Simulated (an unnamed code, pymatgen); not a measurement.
**KSnRhS4: calculated diffraction lines**

Space group Pm (no. 6), a = 6.3092 Å, b = 3.7107 Å, c = 7.7661 Å, β = 105.12°.

```
site  atom       x    y       z
  1a    Sn  0.0087    0  0.0059
  1b    Rh  0.5081  1/2  0.0020
  1b     K  0.6457  1/2  0.5090
  1b     S  0.1344  1/2  0.8189
  1a     S  0.6003    0  0.8366
  1b     S  0.8763  1/2  0.1888
  1a     S  0.4176    0  0.1693
```

The structure is made up (other elements in a known structure type) and was relaxed with DFT (PBE) in that symmetry; it need not be stable.

Predict the lines for neutrons of λ = 1.622 Å, 1° to 40° (lines of intensity 0.5 or more), with isotropic B of 0.74 Å² (Sn), 0.91 Å² (Rh), 1.32 Å² (K) and 1.44 Å² (S).

```
2θ (°)   d (Å)      I     hkl
12.420  7.4972  100.0     001
15.304  6.0908    5.9     100
17.027  5.4782    2.2  1 0 -1
22.164  4.2193    2.9     101
24.989  3.7486   11.2     002
25.249  3.7107    1.4     010
25.712  3.6450    1.9  1 0 -2
28.229  3.3256    4.5     011
29.657  3.1689    8.2     110
30.138  3.1195    2.6  2 0 -1
30.612  3.0722   28.1  1 1 -1
30.889  3.0454   17.6     200
32.768  2.8752    0.8     102
33.842  2.7864    1.1     111
34.445  2.7391    1.4  2 0 -2
35.821  2.6372    0.6     012
36.346  2.6003   82.8  1 1 -2
36.418  2.5953   36.0     201
36.965  2.5582    2.2  1 0 -3
39.710  2.3878    1.5  2 1 -1
```

The strongest lines are 001 at 12.42°, 1 1 -2 at 36.35° and 201 at 36.42°. Calculated with pymatgen: kinematic powder neutron diffraction, constant wavelength, bound coherent scattering lengths of natural elements, Lorentz factor 1/(sin² θ cos θ), nuclear scattering alone.

Intensity goes as |F|² × multiplicity × Lorentz factor, with F = Σ b exp(−B s²) × Σ exp 2πi(hx + ky + lz) over the elements, s = sin θ/λ (b in fm):

| hkl | s (Å⁻¹) | Sn: b·T × phase sum | Rh: b·T × phase sum | K: b·T × phase sum | S: b·T × phase sum | abs F | m | L | I |
| --- | --- | --- | --- | --- | --- | --- | --- | --- | --- |
| 001 | 0.067 | 6.20 × (1.00+0.04i) | 5.86 × (1.00+0.01i) | 3.65 × (-1.00-0.06i) | 2.83 × (1.80+0.04i) | 13.5 | 2 | 86.0 | 100.0 |
| 110 | 0.158 | 6.11 × (1.00+0.05i) | 5.75 × (1.00+0.05i) | 3.55 × (0.61+0.79i) | 2.75 × (-3.05-0.14i) | 6.4 | 4 | 15.8 | 8.2 |
| 102 | 0.174 | 6.09 × (0.99+0.13i) | 5.72 × (-1.00-0.08i) | 3.53 × (-0.52-0.86i) | 2.73 × (0.01) | 3.1 | 2 | 13.1 | 0.8 |

For 001, |F| is 50 % of what all atoms in phase would give; for 102 it is 12 %.

Wall times of the underlying runs (KSnRhS4), all on 4 threads of AMD EPYC 7B13 (Zen 3), shared host:

| program | run | level | atoms | k-mesh | cutoff | wall time |
| --- | --- | --- | --- | --- | --- | --- |
| pymatgen | neutron powder pattern | – | – | – | – | 1.3 s |
| unnamed code | cell relaxation | PBE | 7 | 5×7×4 | 420 eV | 38 s |

[Logs are printed without paths, hosts, clocks, repeated set-up lines and the standing remarks that a program may print on its own settings, such as how far it seeks lower states.]

[A formula made up here can match a known compound.]
